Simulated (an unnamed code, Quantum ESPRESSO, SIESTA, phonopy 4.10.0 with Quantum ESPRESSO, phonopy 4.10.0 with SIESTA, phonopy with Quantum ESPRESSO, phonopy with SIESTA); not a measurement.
## Li3SCl (Pm-3m): what a setting does to phonons from forces

Wanted: convergence of finite-displacement phonons of Li3SCl (Pm-3m).

Program: Quantum ESPRESSO 7.5. Level of theory: DFT PBE, plane waves, GBRV ultrasoft pseudopotentials (first level). Results are calculated unless marked as measured.

Most raw output is cut from this account.

The structure was built from a prototype and need not be the compound's stable phase.

## (1) Starting point

Symmetry: Pm-3m, No. 221, cubic system. The conventional cell has a = 5.304 Å, b = 5.304 Å, c = 5.304 Å, α = 90.00°, β = 90.00°, γ = 90.00°. Nearest to Cl lie 12 Li at 3.75 Å. Nearest to S lie 6 Li at 2.65 Å. Li has 2 S at 2.65 Å nearest. Farther neighbours and most contacts between anions are not listed.

Coordinates:

```cif
data_structure
_symmetry_space_group_name_H-M 'Pm-3m'
_symmetry_Int_Tables_number 221
_cell_length_a 5.3040
_cell_length_b 5.3040
_cell_length_c 5.3040
_cell_angle_alpha 90.000
_cell_angle_beta 90.000
_cell_angle_gamma 90.000
_cell_volume 149.21
loop_
_atom_site_label
_atom_site_type_symbol
_atom_site_symmetry_multiplicity
_atom_site_Wyckoff_symbol
_atom_site_fract_x
_atom_site_fract_y
_atom_site_fract_z
_atom_site_occupancy
Cl1 Cl 1 a 0.00000 0.00000 0.00000 1
S1 S 1 b 0.50000 0.50000 0.50000 1
Li1 Li 3 c 0.50000 0.50000 0.00000 1
```

## (2) A probe with smearing

A cheap run with smearing and empty bands tells whether the crystal has a gap, which sets the smearing width and the k meshes later on.

This step: DFT PBE, scalar-relativistic, plane waves, PAW; PAW set soft_1 (unnamed code).

Contents of input.yaml:

```yaml
crystal:
  lattice:
    - [5.304, 0.0, 0.0]
    - [0.0, 5.304, 0.0]
    - [0.0, 0.0, 5.304]
  atoms:
    - { symbol: Cl, position: [0.0, 0.0, 0.0] }
    - { symbol: S, position: [0.5, 0.5, 0.5] }
    - { symbol: Li, position: [0.5, 0.5, 0.0] }
    - { symbol: Li, position: [0.5, 0.0, 0.5] }
    - { symbol: Li, position: [0.0, 0.5, 0.5] }
kpoints:
  mp_grid: { grid: [4, 4, 4] }
hamiltonian:
  xc: pbe
  pseudopotentials: { kind: paw, paw: { folder: soft_1 } }
scf:
  occupations: { method: gaussian, width: 0.1 }
output:
  forces: true
  stress: true
  eigenvalues: true
```

Started as:

```bash
dft run input.yaml --threads 2 --pin off --max-ram 5120MiB --backend cpu --events-out ev --progress --plain --runs-dir out
```

It took 0.74 s on 2 threads of AMD EPYC 7B13 (Zen 3), shared host; peak memory 0.4 GiB.

Numbers from this step:

```
pressure          : -5.223 GPa
gap on the k-mesh : 2.991 eV
volume per atom   : 29.84 Å³
```

A gap of 3.0 eV opens on this mesh, so the crystal is taken as an insulator; the start stands at -5.2 GPa.

## (3) The level's own cell, Quantum ESPRESSO PBE

A level has its own equilibrium cell, which is sought here; levels that aren't relaxed below take the first one's cell. Plane waves with GBRV ultrasoft potentials: the basis doesn't move with the atoms and converges with the cutoff.

This step: DFT PBE, plane waves, GBRV ultrasoft pseudopotentials (Quantum ESPRESSO 7.5).

Contents of relax.py:

```python
import os
import numpy as np
from ase.io import read, write
from ase.calculators.espresso import Espresso, EspressoProfile
from ase.constraints import FixSymmetry
from ase.optimize import BFGS
from ase.filters import FrechetCellFilter

def calculator(label):
    return Espresso(profile=EspressoProfile(command='mpirun -n 2 pw.x -nk 2', pseudo_dir=os.path.abspath('pseudo')), directory=label,
                    pseudopotentials={'Cl': 'Cl.upf', 'S': 'S.upf', 'Li': 'Li.upf'}, kpts=(4, 4, 4),
                    input_data=dict(ecutwfc=61.0, ecutrho=366.0, occupations='smearing', smearing='gaussian', degauss=0.002, conv_thr=1e-10,
                                    mixing_beta=0.7, electron_maxstep=200, tprnfor=True, tstress=True))

atoms = read('POSCAR')
atoms.set_constraint(FixSymmetry(atoms, symprec=1e-3))
atoms.calc = calculator('relax')
opt = BFGS(FrechetCellFilter(atoms), trajectory='relax.traj')
if not opt.run(fmax=0.002, steps=80):
    raise RuntimeError('relaxation not converged')
print('cell', atoms.cell.cellpar().round(4), 'volume per atom', round(atoms.get_volume() / len(atoms), 4))
```

Contents of POSCAR:

```
Cl S  Li
 1.0000000000000000
     5.3040000000000003    0.0000000000000000    0.0000000000000000
     0.0000000000000000    5.3040000000000003    0.0000000000000000
     0.0000000000000000    0.0000000000000000    5.3040000000000003
 Cl  S   Li 
   1   1   3
Direct
  0.0000000000000000  0.0000000000000000  0.0000000000000000
  0.5000000000000000  0.5000000000000000  0.5000000000000000
  0.5000000000000000  0.5000000000000000  0.0000000000000000
  0.5000000000000000  0.0000000000000000  0.5000000000000000
  0.0000000000000000  0.5000000000000000  0.5000000000000000
```

Started as:

```bash
python relax.py
```

Relaxation path:

| step | energy less that of the first step (eV) | volume (Å³) |
| --- | --- | --- |
| 1 | 0.0000 | 149.21 |
| 2 | -0.0403 | 147.98 |
| 3 | -0.5640 | 131.24 |
| 4 | -0.9583 | 116.40 |
| 5 | -1.1832 | 103.24 |
| 6 | -1.2157 | 95.51 |
| 7 | -1.2173 | 96.89 |
| 8 | -1.2173 | 96.81 |

| cell as run | before | after | change |
| --- | --- | --- | --- |
| a (Å) | 5.304 | 4.592 | -13.4 % |
| b (Å) | 5.304 | 4.592 | -13.4 % |
| c (Å) | 5.304 | 4.592 | -13.4 % |
| volume (Å³/atom) | 29.84 | 19.36 | -35.1 % |

The relaxed structure:

```
CELL_PARAMETERS angstrom
4.59163 0.00000 0.00000
0.00000 4.59163 0.00000
0.00000 0.00000 4.59163
ATOMIC_POSITIONS crystal
Cl 0.00000 0.00000 0.00000
S 0.50000 0.50000 0.50000
Li 0.50000 0.50000 0.00000
Li 0.50000 0.00000 0.50000
Li 0.00000 0.50000 0.50000
```

Numbers from this step:

| Item | Value |
| --- | --- |
| volume per atom | 19.36 Å³ |

The cutoff is raised for this step, since the stress converges more slowly than the forces and a low one would shrink the cell.

## (4) Forces on displaced atoms, Quantum ESPRESSO PBE (own cell)

At the zone centre all cells move alike, so single atoms of the unit cell are moved, by 0.02 Å along the few directions that symmetry leaves unlike. A plane-wave run of another program serves as the yardstick of the series.

Contents of forces.py:

```python
import os
import numpy as np
from ase.io import read, write
from ase.calculators.espresso import Espresso, EspressoProfile
from glob import glob

def calculator(label):
    return Espresso(profile=EspressoProfile(command='mpirun -n 2 pw.x -nk 2', pseudo_dir=os.path.abspath('pseudo')), directory=label,
                    pseudopotentials={'Cl': 'Cl.upf', 'S': 'S.upf', 'Li': 'Li.upf'}, kpts=(4, 4, 4),
                    input_data=dict(ecutwfc=45.0, ecutrho=270.0, occupations='smearing', smearing='gaussian', degauss=0.002, conv_thr=1e-10,
                                    mixing_beta=0.7, electron_maxstep=200, tprnfor=True, tstress=False))

forces = []
for name in sorted(glob('POSCAR-*')):
    atoms = read(name, format='vasp')
    atoms.calc = calculator(name.replace('POSCAR', 'disp'))
    forces.append(atoms.get_forces())
    print(name, 'energy', round(atoms.get_potential_energy(), 6), 'eV  largest force', round(float(abs(forces[-1]).max()), 5), 'eV/A', flush=True)
np.save('forces.npy', np.array(forces))
```

Contents of POSCAR:

```
Cl S  Li
 1.0000000000000000
     4.5916314000000016    0.0000000000000000    0.0000000000000000
     0.0000000000000000    4.5916314000000016    0.0000000000000000
     0.0000000000000000    0.0000000000000000    4.5916314000000016
 Cl  S   Li 
   1   1   3
Direct
  0.0000000000000000  0.0000000000000000  0.0000000000000000
  0.5000000000000000  0.5000000000000000  0.5000000000000000
  0.5000000000000000  0.5000000000000000  0.0000000000000000
  0.5000000000000000  0.0000000000000000  0.5000000000000000
  0.0000000000000000  0.5000000000000000  0.5000000000000000
```

Contents of displace.py:

```python
import phonopy
from phonopy.interface.calculator import read_crystal_structure, write_supercells_with_displacements

cell, info = read_crystal_structure('POSCAR', interface_mode='vasp')
ph = phonopy.Phonopy(cell, supercell_matrix=[1, 1, 1], primitive_matrix='P')
ph.generate_displacements(distance=0.02)
write_supercells_with_displacements('vasp', ph.supercell, ph.supercells_with_displacements)
ph.save('phonopy_disp.yaml')
print(len(ph.supercells_with_displacements), 'displaced supercells of', len(ph.supercell), 'atoms')
```

Started as:

```bash
python displace.py
python forces.py
```

The largest force components lie between 0.024 and 0.15 eV/Å. The forces are taken at 45 Ry, well under the cutoff of the relaxation, so they carry a larger basis error.

## (5) Force constants by phonopy, Quantum ESPRESSO PBE (own cell)

Forces over shifts give the constants, symmetry fills in the rest, and the drift of the forces is removed so that the acoustic modes vanish at Γ.

Contents of phonons.py:

```python
import numpy as np
import phonopy

ph = phonopy.load('phonopy_disp.yaml', produce_fc=False, is_nac=False)
f = np.load('forces.npy')
ph.forces = f - f.mean(axis=1, keepdims=True)
ph.produce_force_constants()
ph.symmetrize_force_constants()
ph.run_qpoints([[0, 0, 0]])
print('THz', np.round(ph.qpoints.frequencies[0], 3))
ph.set_irreps([0, 0, 0], degeneracy_tolerance=0.05)
ph.show_irreps()
```

Started as:

```bash
python phonons.py
```

Numbers from this step:

| Item | Value |
| --- | --- |
| highest optical zone-centre mode (no LO-TO term) | 559.8 cm⁻¹ |
| lowest optical zone-centre mode | -147.4 cm⁻¹ |

No LO-TO term; unit eigenvectors of the mass-weighted matrix. Modes at Γ, with each element's share of the kinetic energy (negative means imaginary):

| mode | frequency (cm⁻¹) | symmetry | Cl % | S % | Li % |
| --- | --- | --- | --- | --- | --- |
| 1 | -147.4 | T1u | 34 | 0 | 66 |
| 2 | -147.4 | T1u | 34 | 0 | 66 |
| 3 | -147.4 | T1u | 34 | 0 | 66 |
| 4 | -121.7 | T2u | 0 | 0 | 100 |
| 5 | -121.7 | T2u | 0 | 0 | 100 |
| 6 | -121.7 | T2u | 0 | 0 | 100 |
| 7 | 0.0 | T1u | 40 | 36 | 24 |
| 8 | 0.0 | T1u | 40 | 36 | 24 |
| 9 | 0.0 | T1u | 40 | 36 | 24 |
| 10 | 172.7 | T1u | 26 | 48 | 26 |
| 11 | 172.7 | T1u | 26 | 48 | 26 |
| 12 | 172.7 | T1u | 26 | 48 | 26 |
| 13 | 559.8 | T1u | 0 | 15 | 85 |
| 14 | 559.8 | T1u | 0 | 15 | 85 |
| 15 | 559.8 | T1u | 0 | 15 | 85 |

Displacements in mode 1 (-147.4 cm⁻¹), the largest set to 1:
```
Cl1  0.45  0.00  0.00
S2  -0.04  0.00  0.00
Li3 -1.00  0.00  0.00
Li4 -1.00  0.00  0.00
Li5 -0.12  0.00  0.00
```

Displacements in mode 12 (172.7 cm⁻¹), the largest set to 1:
```
Cl1 -0.70  0.00  0.00
S2   1.00  0.00  0.00
Li3 -0.95  0.00  0.00
Li4 -0.95  0.00  0.00
Li5  0.83  0.00  0.00
```

The lowest optical mode at Γ is imaginary, 147i cm⁻¹.

## (6) Displaced cells, energy shift 0.001 Ry

The energy shift sets how far the orbitals reach: a small one means longer, softer and dearer orbitals. Strictly confined atomic orbitals (DZP) keep the basis small; forces then carry an error of the basis and a ripple from the real-space grid.

This step: DFT PBE, numerical atomic orbitals (DZP), PseudoDojo norm-conserving pseudopotentials converted to PSML (SIESTA 5.4.2).

Contents of forces.py:

```python
import os
import numpy as np
from ase.io import read, write
from ase.units import Rydberg
from ase.calculators.siesta import Siesta
from ase.calculators.siesta.parameters import Species
from glob import glob

def calculator(label):
    return Siesta(label='siesta', directory=label, command='mpirun -n 2 siesta < PREFIX.fdf > PREFIX.out', xc='PBE', basis_set='DZP',
                  energy_shift=0.001 * Rydberg, mesh_cutoff=800 * Rydberg, spin='non-polarized', pseudo_path=os.path.abspath('pseudo'), symlink_pseudos=True,
                  species=[Species(symbol=e, basis_set='DZP', pseudopotential=e + '.psml') for e in ['Cl', 'S', 'Li']],
                  fdf_arguments={'kgrid.MonkhorstPack': ['4 0 0 0.0', '0 4 0 0.0', '0 0 4 0.0'], 'SCF.DM.Tolerance': 1e-6, 'MaxSCFIterations': 200, 'SCF.MustConverge': True,
                                 'ElectronicTemperature': '0.01 eV', 'SCF.Mixer.Weight': 0.2, 'SCF.Mixer.History': 8, 'Diag.ParallelOverK': True, 'PAO.Polarization.NonPerturbative': True,
                                 'Grid.CellSampling': ['0.5 0.5 0.0', '0.5 0.0 0.5', '0.0 0.5 0.5']})

forces = []
for name in sorted(glob('POSCAR-*')):
    atoms = read(name, format='vasp')
    atoms.calc = calculator(name.replace('POSCAR', 'disp'))
    forces.append(atoms.get_forces())
    print(name, 'energy', round(atoms.get_potential_energy(), 6), 'eV  largest force', round(float(abs(forces[-1]).max()), 5), 'eV/A', flush=True)
np.save('forces.npy', np.array(forces))
```

POSCAR is that of step 4.

displace.py is that of step 4.

Started as:

```bash
python displace.py
python forces.py
```

The run was cut off at its time limit.

The time allotted to this level ran out, so this level gives no phonons.

## (7) Displaced cells, energy shift 0.005 Ry

forces.py, as its differences from that of step 6:

```diff
@@ -10,3 +10,3 @@
     return Siesta(label='siesta', directory=label, command='mpirun -n 2 siesta < PREFIX.fdf > PREFIX.out', xc='PBE', basis_set='DZP',
-                  energy_shift=0.001 * Rydberg, mesh_cutoff=800 * Rydberg, spin='non-polarized', pseudo_path=os.path.abspath('pseudo'), symlink_pseudos=True,
+                  energy_shift=0.005 * Rydberg, mesh_cutoff=800 * Rydberg, spin='non-polarized', pseudo_path=os.path.abspath('pseudo'), symlink_pseudos=True,
                   species=[Species(symbol=e, basis_set='DZP', pseudopotential=e + '.psml') for e in ['Cl', 'S', 'Li']],
```

POSCAR is that of step 6.

displace.py is that of step 6.

Started as:

```bash
python displace.py
python forces.py
```

The largest force components lie between 0.025 and 0.16 eV/Å.

## (8) Force constants by phonopy, energy shift 0.005 Ry

phonons.py is that of step 5.

Started as:

```bash
python phonons.py
```

The highest optical mode goes from 560 cm⁻¹ in the first run to 594 cm⁻¹ in the same cell.

## (9) The two compared: Quantum ESPRESSO PBE GBRV ultrasoft 45 (own cell) and SIESTA PBE DZP, shift 0.005 Ry

Both runs label their modes, so like is set beside like.

Worked out from the results:

```yaml
root_mean_square_difference: 18.58 cm⁻¹
largest_difference: 34.38 cm⁻¹
```

Optical modes, paired by symmetry label. Frequencies side by side, by row:

| q (reciprocal lattice) | mode | Quantum ESPRESSO PBE GBRV ultrasoft 45 (own cell) (cm⁻¹) | SIESTA PBE DZP, shift 0.005 Ry (cm⁻¹) |
| --- | --- | --- | --- |
| 0 0 0 | 1 | -147.4 | -133.4 |
| 0 0 0 | 2 | -147.4 | -133.4 |
| 0 0 0 | 3 | -147.4 | -133.4 |
| 0 0 0 | 4 | -121.7 | -122.8 |
| 0 0 0 | 5 | -121.7 | -122.8 |
| 0 0 0 | 6 | -121.7 | -122.8 |
| 0 0 0 | 10 | 172.7 | 170.4 |
| 0 0 0 | 11 | 172.7 | 170.4 |
| 0 0 0 | 12 | 172.7 | 170.4 |
| 0 0 0 | 13 | 559.8 | 594.2 |
| 0 0 0 | 14 | 559.8 | 594.2 |
| 0 0 0 | 15 | 559.8 | 594.2 |

The largest difference on the solved modes is 34.4 cm⁻¹, 6.1 % of the first level's highest frequency, on a mode that goes from 560 to 594 cm⁻¹.

## (10) Displaced cells, energy shift 0.01 Ry

forces.py, as its differences from that of step 7:

```diff
@@ -10,3 +10,3 @@
     return Siesta(label='siesta', directory=label, command='mpirun -n 2 siesta < PREFIX.fdf > PREFIX.out', xc='PBE', basis_set='DZP',
-                  energy_shift=0.005 * Rydberg, mesh_cutoff=800 * Rydberg, spin='non-polarized', pseudo_path=os.path.abspath('pseudo'), symlink_pseudos=True,
+                  energy_shift=0.01 * Rydberg, mesh_cutoff=800 * Rydberg, spin='non-polarized', pseudo_path=os.path.abspath('pseudo'), symlink_pseudos=True,
                   species=[Species(symbol=e, basis_set='DZP', pseudopotential=e + '.psml') for e in ['Cl', 'S', 'Li']],
```

POSCAR is that of step 7.

displace.py is that of step 7.

Started as:

```bash
python displace.py
python forces.py
```

The largest force components lie between 0.025 and 0.16 eV/Å.

## (11) Force constants by phonopy, energy shift 0.01 Ry

phonons.py is that of step 8.

Started as:

```bash
python phonons.py
```

The highest optical mode goes from 560 cm⁻¹ in the first run to 592 cm⁻¹ in the same cell.

## (12) The two compared: Quantum ESPRESSO PBE GBRV ultrasoft 45 (own cell) and SIESTA PBE DZP, shift 0.01 Ry

Worked out from the results:

```
root-mean-square difference : 29.63 cm⁻¹
largest difference          : 48.25 cm⁻¹
```

Optical modes, paired by symmetry label. Frequencies side by side, by row:

| q (reciprocal lattice) | mode | Quantum ESPRESSO PBE GBRV ultrasoft 45 (own cell) (cm⁻¹) | SIESTA PBE DZP, shift 0.01 Ry (cm⁻¹) |
| --- | --- | --- | --- |
| 0 0 0 | 1 | -147.4 | -138.1 |
| 0 0 0 | 2 | -147.4 | -138.1 |
| 0 0 0 | 3 | -147.4 | -138.1 |
| 0 0 0 | 4 | -121.7 | -170 |
| 0 0 0 | 5 | -121.7 | -170 |
| 0 0 0 | 6 | -121.7 | -170 |
| 0 0 0 | 10 | 172.7 | 165 |
| 0 0 0 | 11 | 172.7 | 165 |
| 0 0 0 | 12 | 172.7 | 165 |
| 0 0 0 | 13 | 559.8 | 592.1 |
| 0 0 0 | 14 | 559.8 | 592.1 |
| 0 0 0 | 15 | 559.8 | 592.1 |

The largest difference on the solved modes is 48.2 cm⁻¹, 8.6 % of the first level's highest frequency, on a mode that goes from 122i to 170i cm⁻¹.

## (13) Forces on displaced atoms, energy shift 0.02 Ry

forces.py, as its differences from that of step 10:

```diff
@@ -10,3 +10,3 @@
     return Siesta(label='siesta', directory=label, command='mpirun -n 2 siesta < PREFIX.fdf > PREFIX.out', xc='PBE', basis_set='DZP',
-                  energy_shift=0.01 * Rydberg, mesh_cutoff=800 * Rydberg, spin='non-polarized', pseudo_path=os.path.abspath('pseudo'), symlink_pseudos=True,
+                  energy_shift=0.02 * Rydberg, mesh_cutoff=800 * Rydberg, spin='non-polarized', pseudo_path=os.path.abspath('pseudo'), symlink_pseudos=True,
                   species=[Species(symbol=e, basis_set='DZP', pseudopotential=e + '.psml') for e in ['Cl', 'S', 'Li']],
```

POSCAR is that of step 10.

displace.py is that of step 10.

Started as:

```bash
python displace.py
python forces.py
```

The largest force components lie between 0.026 and 0.15 eV/Å.

## (14) From forces to phonons, energy shift 0.02 Ry

phonons.py is that of step 11.

Started as:

```bash
python phonons.py
```

The highest optical mode goes from 560 cm⁻¹ in the first run to 574 cm⁻¹ in the same cell.

## (15) The two compared: Quantum ESPRESSO PBE GBRV ultrasoft 45 (own cell) and SIESTA PBE DZP, shift 0.02 Ry

Numbers from this step:

* root-mean-square difference: 58.11 cm⁻¹
* largest difference: 115.0 cm⁻¹

Optical modes, paired by symmetry label. Frequencies side by side, by row:

| q (reciprocal lattice) | mode | Quantum ESPRESSO PBE GBRV ultrasoft 45 (own cell) (cm⁻¹) | SIESTA PBE DZP, shift 0.02 Ry (cm⁻¹) |
| --- | --- | --- | --- |
| 0 0 0 | 1 | -147.4 | -155.2 |
| 0 0 0 | 2 | -147.4 | -155.2 |
| 0 0 0 | 3 | -147.4 | -155.2 |
| 0 0 0 | 4 | -121.7 | -236.7 |
| 0 0 0 | 5 | -121.7 | -236.7 |
| 0 0 0 | 6 | -121.7 | -236.7 |
| 0 0 0 | 10 | 172.7 | 168 |
| 0 0 0 | 11 | 172.7 | 168 |
| 0 0 0 | 12 | 172.7 | 168 |
| 0 0 0 | 13 | 559.8 | 574.1 |
| 0 0 0 | 14 | 559.8 | 574.1 |
| 0 0 0 | 15 | 559.8 | 574.1 |

The largest difference on the solved modes is 115.0 cm⁻¹, 21 % of the first level's highest frequency, on a mode that goes from 122i to 237i cm⁻¹.

(Continued in part 2 of 2.)

[Host names and launcher messages were left out of these logs when they were recorded.]

[Logs are printed without paths, hosts, clocks, repeated set-up lines and the standing remarks that a program may print on its own settings, such as how far it seeks lower states.]

[Hosts, paths, dates, database ids (printed as entryN), source tags and the programs' standing remarks are cut or masked in the printed files.]
